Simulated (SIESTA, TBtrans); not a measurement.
# Green-function transport: 5 atomic layers of GaAs(001), As-terminated, between Au(100) leads (relaxed at zero bias, lead layers held)

A study of how the conductance of 5 atomic layers of GaAs(001), As-terminated, between Au(100) leads (relaxed at zero bias, lead layers held) changes with the level of theory. The current runs along the third cell vector; the first and last atoms are layers of the leads.

Method: PBE, numerical atomic orbitals (DZP), PseudoDojo norm-conserving files converted to PSML; other levels are named step by step, in the first sound run; inputs show where later runs differ, in SIESTA 5.4.2 and TBtrans 5.4.2.

## 1. Starting point

The cell holds 31 atoms: 26 Au, 3 As and 2 Ga. Its edges and angles: a = 4.170 Å, b = 4.170 Å, c = 33.843 Å, α = 90.0°, β = 90.0°, γ = 90.0°. Regions: left electrode layer, 8 atoms (8 Au); scattering region, 15 atoms (10 Au, 3 As and 2 Ga); right electrode layer, 8 atoms (8 Au). The structure's axis is c.

## 2. Relaxing the channel

The cell was put together by a script, and a conductance hangs on how the channel binds, so the channel relaxes first, in a cell of fixed length. The input lists the atoms that are held; the electrode layers are among them, since they must match the electrode run.

File RELAX.fdf:

```
SystemLabel RELAX
NumberOfAtoms 31
NumberOfSpecies 3
%block ChemicalSpeciesLabel
  1 79 Au
  2 33 As
  3 31 Ga
%endblock ChemicalSpeciesLabel
LatticeConstant 1.0 Ang
%block LatticeVectors
  4.170000 0.000000 0.000000
  0.000000 4.170000 0.000000
  0.000000 0.000000 33.843498
%endblock LatticeVectors
AtomicCoordinatesFormat Ang
%block AtomicCoordinatesAndAtomicSpecies
  0.000000 0.000000 1.042500 1
  2.085000 2.085000 1.042500 1
  2.085000 0.000000 3.127500 1
  0.000000 2.085000 3.127500 1
  0.000000 0.000000 5.212500 1
  2.085000 2.085000 5.212500 1
  2.085000 0.000000 7.297500 1
  0.000000 2.085000 7.297500 1
  0.000000 0.000000 9.382500 1
  2.085000 2.085000 9.382500 1
  2.085000 0.000000 11.467500 1
  0.000000 2.085000 11.467500 1
  0.000000 0.000000 13.070521 2
  2.085000 0.000000 14.474885 3
  2.085000 2.085000 15.879249 2
  0.000000 2.085000 17.283613 3
  0.000000 0.000000 18.687977 2
  2.085000 0.000000 20.290998 1
  0.000000 2.085000 20.290998 1
  0.000000 0.000000 22.375998 1
  2.085000 2.085000 22.375998 1
  2.085000 0.000000 24.460998 1
  0.000000 2.085000 24.460998 1
  0.000000 0.000000 26.545998 1
  2.085000 2.085000 26.545998 1
  2.085000 0.000000 28.630998 1
  0.000000 2.085000 28.630998 1
  0.000000 0.000000 30.715998 1
  2.085000 2.085000 30.715998 1
  2.085000 0.000000 32.800998 1
  0.000000 2.085000 32.800998 1
%endblock AtomicCoordinatesAndAtomicSpecies
XC.Functional GGA
XC.Authors PBE
PAO.BasisSize DZP
PAO.EnergyShift 0.01 Ry
PAO.SplitNorm 0.15
Mesh.Cutoff 200 Ry
ElectronicTemperature 1200 K
Spin non-polarized
MaxSCFIterations 100
SCF.MustConverge false
SCF.DM.Tolerance 0.001
SCF.H.Tolerance 0.01 eV
SCF.Mixer.Method Pulay
SCF.Mixer.Weight 0.1
SCF.Mixer.History 8
WriteMullikenPop 1
%block kgrid.MonkhorstPack
  3 0 0 0.0
  0 3 0 0.0
  0 0 1 0.0
%endblock kgrid.MonkhorstPack
MD.TypeOfRun Broyden
MD.Steps 14
MD.MaxForceTol 0.1 eV/Ang
MD.MaxDispl 0.15 Ang
Geometry.Must.Converge false
WriteForces true
WriteMDXmol true
%block Geometry.Constraints
  atom [1 -- 8]
  atom [24 -- 31]
%endblock Geometry.Constraints
```

The run is started by

```sh
$ OMP_NUM_THREADS=1 mpirun -n 4 siesta RELAX.fdf > relax.out
```

The program printed:

```text
[set-up: chosen lines alone; mixer, timer, moment and ruler lines and repeats of a warning are left out throughout]
                           *  WELCOME TO SIESTA  *
reinit: Reading from file RELAX.fdf
reinit: System Label: RELAX
Semicore shell(s) with  8 electrons included in the valence for Au
Semicore shell(s) with 10 electrons included in the valence for As
Semicore shell(s) with 10 electrons included in the valence for Ga
%block PAO.Basis                 # Define Basis set
# WARNING: This information might be incomplete!
Au                    5                    # Species label, number of l-shells
 n=5   0   1                         # n, l, Nzeta
   2.437
   1.000
 n=6   0   2                         # n, l, Nzeta
   6.130      4.444
   1.000      1.000
 n=5   1   1                         # n, l, Nzeta
   2.867
   1.000
 n=6   1   1                         # n, l, Nzeta
   6.130
   1.000
 n=5   2   2                         # n, l, Nzeta
   4.668      3.122
   1.000      1.000
As                    4                    # Species label, number of l-shells
 n=4   0   2                         # n, l, Nzeta
   4.878      3.442
   1.000      1.000
 n=4   1   2                         # n, l, Nzeta
   6.330      4.543
   1.000      1.000
 n=3   2   1                         # n, l, Nzeta
   2.547
   1.000
 n=4   2   1                         # n, l, Nzeta
   6.330
   1.000
Ga                    4                    # Species label, number of l-shells
 n=4   0   2                         # n, l, Nzeta
   5.761      4.135
   1.000      1.000
 n=4   1   2                         # n, l, Nzeta
   7.969      5.866
   1.000      1.000
 n=3   2   1                         # n, l, Nzeta
   3.094
   1.000
 n=4   2   1                         # n, l, Nzeta
   7.969
   1.000
%endblock PAO.Basis
siesta: System type = bulk
initatomlists: Number of atoms, orbitals, and projectors:     31   584   740
redata: Spin configuration                          = none
redata: Mesh Cutoff                                 =   200.0000 Ry
redata: Max. number of SCF Iter                     =      100
Total number of electrons:   565.000000
siesta: k-grid: Number of k-points = 5
  [ 1 -- 8 ]
  [ 24 -- 31 ]
                        Begin Broyden opt. move =      0
Attempting to read DM from file... Failed...
InitMesh: MESH = 36 x 36 x 288 = 373248
InitMesh: Mesh cutoff (required, used) =   200.000   200.141 Ry
[...]
iscf     Eharris(eV)        E_KS(eV)     FreeEng(eV)     dDmax    Ef(eV) dHmax(eV)
   scf:    1  -115250.451444  -116829.624897  -116830.104025  1.796684  0.230629182.774109
   scf:    2    88622.260626   -52436.265841   -52436.627224 19.644627  1.923962**********
   scf:    3  -113290.629484  -117231.120435  -117231.629052 20.001803 -0.575106105.987902
   scf:    4  -117460.884100  -117565.437667  -117565.918178  0.919549 -0.667341 24.752879
   scf:    5  -117609.685602  -117600.929309  -117601.528901  0.412709 -0.838371 14.127515
   scf:    6  -117611.802201  -117614.128903  -117614.654756  0.303260 -1.232680 21.716634
   scf:    7  -117615.402361  -117619.945838  -117620.473732  0.094743 -1.269573 13.603497
   scf:    8  -117621.892472  -117628.255571  -117628.738678  0.311358 -1.760170 10.857038
   scf:    9  -117632.010201  -117630.603463  -117631.090101  0.043084 -1.764140  4.782941
   scf:   10  -117630.292749  -117630.488227  -117630.974802  0.020464 -1.783233  5.459979
   scf:   11  -117631.406339  -117631.248302  -117631.734580  0.046378 -1.813466  0.654010
   scf:   12  -117631.275713  -117631.265924  -117631.752955  0.005949 -1.822544  0.482645
[... 85 or more further cycles, with the geometry moves between them ...]
   scf:   11  -117631.651012  -117631.651042  -117632.131845  0.000751 -1.870264  0.006669
SCF Convergence by DM+H criterion
max |DM_out - DM_in|         :     0.0007511494
max |H_out - H_in|      (eV) :     0.0066687146
SCF cycle converged after 11 iterations
[...]
siesta: E_KS(eV) =          -117631.6510
[...]
Max    0.154384    constrained
[...]
Begin Broyden opt. move =      7
[...]
InitMesh: MESH = 36 x 36 x 288 = 373248
InitMesh: Mesh cutoff (required, used) =   200.000   200.141 Ry
[...]
iscf     Eharris(eV)        E_KS(eV)     FreeEng(eV)     dDmax    Ef(eV) dHmax(eV)
   scf:    1  -117623.891789  -117629.098512  -117629.581538  0.067472 -1.854378 10.075064
   scf:    2   -11117.262303   -82211.834901   -82212.688250 16.798407  0.254629**********
   scf:    3  -117961.021927  -117628.813553  -117629.287926 16.722324 -1.864650 11.308780
   scf:    4  -117631.118665  -117631.430185  -117631.909810  0.060718 -1.865216  2.236184
   scf:    5  -117631.679341  -117631.617808  -117632.097802  0.020863 -1.868265  1.097528
   scf:    6  -117631.660906  -117631.642758  -117632.122488  0.008164 -1.869329  0.658017
   scf:    7  -117631.653094  -117631.648528  -117632.128221  0.003431 -1.869461  0.449185
   scf:    8  -117631.653740  -117631.651295  -117632.130965  0.001675 -1.869626  0.370732
   scf:    9  -117631.657745  -117631.655377  -117632.135004  0.005138 -1.869879  0.146313
   scf:   10  -117631.656235  -117631.656038  -117632.135682  0.002857 -1.869962  0.025057
   scf:   11  -117631.656048  -117631.656049  -117632.135701  0.000472 -1.869973  0.003800
SCF Convergence by DM+H criterion
max |DM_out - DM_in|         :     0.0004718063
max |H_out - H_in|      (eV) :     0.0037999269
SCF cycle converged after 11 iterations
[...]
siesta: E_KS(eV) =          -117631.6560
[...]
Max    0.081743    constrained
[...]
outcoor: Relaxed atomic coordinates (Ang):
[...]
siesta: Final energy (eV):
siesta:  Band Struct. =  -18121.850989
siesta:       Kinetic =   39697.245135
siesta:       Hartree =   52338.442868
siesta:         Edftu =       0.000000
siesta:       Eso     =       0.000000
siesta:    Ext. field =       0.000000
siesta:         Exch. =  -20268.034499
siesta:         Corr. =   -1231.698923
siesta:     Bulk bias =       0.000000
siesta:   Exch.-corr. =  -21499.733423
siesta:  Ion-electron = -147232.156556
siesta:       Ion-ion =  -40935.454074
siesta:       Ekinion =       0.000000
siesta: D3 dispersion =       0.000000
siesta:         Total = -117631.656049
siesta:         Fermi =      -1.869973
siesta: Atomic forces (eV/Ang):
siesta:      1    0.000000    0.000000    0.001936
siesta:      2   -0.000000   -0.000000   -0.028922
siesta:      3   -0.000000   -0.000000    0.004578
siesta:      4    0.000000    0.000000   -0.008481
siesta:      5   -0.000000    0.000000    0.094500
siesta:      6    0.000000   -0.000000    0.004150
siesta:      7   -0.000000    0.000000   -0.303647
siesta:      8    0.000000   -0.000000   -0.289742
siesta:      9    0.000000    0.000000   -0.029828
siesta:     10   -0.000000   -0.000001   -0.032637
siesta:     11   -0.000001    0.000000    0.029479
siesta:     12   -0.000000    0.000001   -0.039083
siesta:     13    0.000000   -0.000001   -0.031236
siesta:     14    0.000000    0.000001   -0.009888
siesta:     15    0.000001   -0.000002    0.000921
siesta:     16   -0.000001   -0.000001    0.009953
siesta:     17   -0.000001    0.000001    0.038139
siesta:     18    0.000000    0.000000    0.081743
siesta:     19   -0.000000    0.000000    0.074970
siesta:     20   -0.000000    0.000000    0.059731
siesta:     21   -0.000000    0.000000    0.067358
siesta:     22    0.000001    0.000000    0.013375
siesta:     23   -0.000000    0.000000    0.020786
siesta:     24   -0.000000    0.000000    0.120550
siesta:     25    0.000000   -0.000000    0.202882
siesta:     26    0.000000   -0.000000   -0.034583
siesta:     27   -0.000000    0.000000   -0.051025
siesta:     28    0.000000    0.000000    0.017044
siesta:     29   -0.000000   -0.000000    0.047379
siesta:     30    0.000000    0.000000    0.014199
siesta:     31   -0.000000   -0.000000   -0.015635
siesta: ----------------------------------------
siesta:    Tot   -0.000001   -0.000000    0.028967
[...]
WARNING: BASIS_ENTHALPY and BASIS_HARRIS_ENTHALPY files are deprecated. They will be removed in future releases.
[...]
Mulliken Atomic Populations:
Atom #   charge [q] valence [e]  Species
     1    -0.002203   19.002203  Au
     2    -0.000744   19.000744  Au
     3    -0.001366   19.001366  Au
     4    -0.000218   19.000218  Au
     5     0.007945   18.992055  Au
     6     0.006506   18.993494  Au
     7    -0.000937   19.000937  Au
     8    -0.012304   19.012304  Au
     9     0.015240   18.984760  Au
    10    -0.008298   19.008298  Au
    11     0.019437   18.980563  Au
    12     0.174566   18.825434  Au
    13     0.113085   14.886915  As
    14    -0.614318   13.614318  Ga
    15     0.604626   14.395374  As
    16    -0.620419   13.620419  Ga
    17     0.112626   14.887374  As
    18     0.175168   18.824832  Au
    19     0.018596   18.981404  Au
    20     0.021067   18.978933  Au
    21    -0.001093   19.001093  Au
    22    -0.015770   19.015770  Au
    23    -0.003948   19.003948  Au
    24     0.004546   18.995454  Au
    25     0.003427   18.996573  Au
    26     0.002038   18.997962  Au
    27     0.000923   18.999077  Au
    28    -0.002190   19.002190  Au
    29    -0.000642   19.000642  Au
    30     0.002342   18.997658  Au
    31     0.002309   18.997691  Au
--------------------
 Total    -0.000000
[...]
Job completed
Job completed
```

It took 3.9 min on 4 MPI ranks of Arm Neoverse V2, shared host; peak memory 0.98 GiB.

The steps of the relaxation:

```tsv
step	energy less that of the first step (eV)
1	0.0000
2	-0.0814
3	-0.2757
4	-0.3043
5	-0.3648
6	-0.3660
7	-0.3754
```

The atoms that moved most (Å):

```tsv
atom	dx	dy	dz	length
Au11	0.000	0.000	-0.234	0.234
Au19	0.000	0.000	0.233	0.233
Au21	0.000	0.000	0.092	0.092
Au20	0.000	0.000	0.077	0.077
Au10	0.000	0.000	-0.064	0.064
Au18	0.000	0.000	-0.064	0.064
As17	0.000	0.000	-0.064	0.064
As13	0.000	0.000	0.061	0.061
```

Final coordinates:

```xyz
31
Lattice="4.1700 0.0000 0.0000 0.0000 4.1700 0.0000 0.0000 0.0000 33.8435" Properties=species:S:1:pos:R:3 pbc="T T T"
Au    0.0000    0.0000    1.0425
Au    2.0850    2.0850    1.0425
Au    2.0850    0.0000    3.1275
Au    0.0000    2.0850    3.1275
Au    0.0000    0.0000    5.2125
Au    2.0850    2.0850    5.2125
Au    2.0850    0.0000    7.2975
Au    0.0000    2.0850    7.2975
Au    0.0000    0.0000    9.3266
Au    2.0850    2.0850    9.3184
Au    2.0850    0.0000   11.2334
Au    0.0000    2.0850   11.5285
As    0.0000    0.0000   13.1320
Ga    2.0850    0.0000   14.5270
As    2.0850    2.0850   15.8844
Ga    0.0000    2.0850   17.2364
As    0.0000    0.0000   18.6242
Au    2.0850    0.0000   20.2270
Au    0.0000    2.0850   20.5236
Au    0.0000    0.0000   22.4527
Au    2.0850    2.0850   22.4679
Au    2.0850    0.0000   24.5043
Au    0.0000    2.0850   24.5066
Au    0.0000    0.0000   26.5460
Au    2.0850    2.0850   26.5460
Au    2.0850    0.0000   28.6310
Au    0.0000    2.0850   28.6310
Au    0.0000    0.0000   30.7160
Au    2.0850    2.0850   30.7160
Au    2.0850    0.0000   32.8010
Au    0.0000    2.0850   32.8010
```

Numbers from this step:

* free energy: -117632.1357 eV
* Fermi energy: -1.870 eV
* orbitals: 584
* largest force component on a free atom: 0.08174 eV/Å
* geometry steps: 8

The path lists 7 of the run's 8 geometries; the energy of the last one is missing from the table. From the first geometry to the last the energy changes by -0.380 eV.

(Part 1 of 3 ends here.)

[Logs are printed without paths, hosts, clocks, repeated set-up lines and the standing remarks that a program may print on its own settings, such as how far it seeks lower states.]

[Hosts, paths, dates, database ids (printed as entryN), source tags and the programs' standing remarks are cut or masked in the printed files.]

[The hand estimate by Mott's formula is printed only where it lies within 25 % of the full integral.]
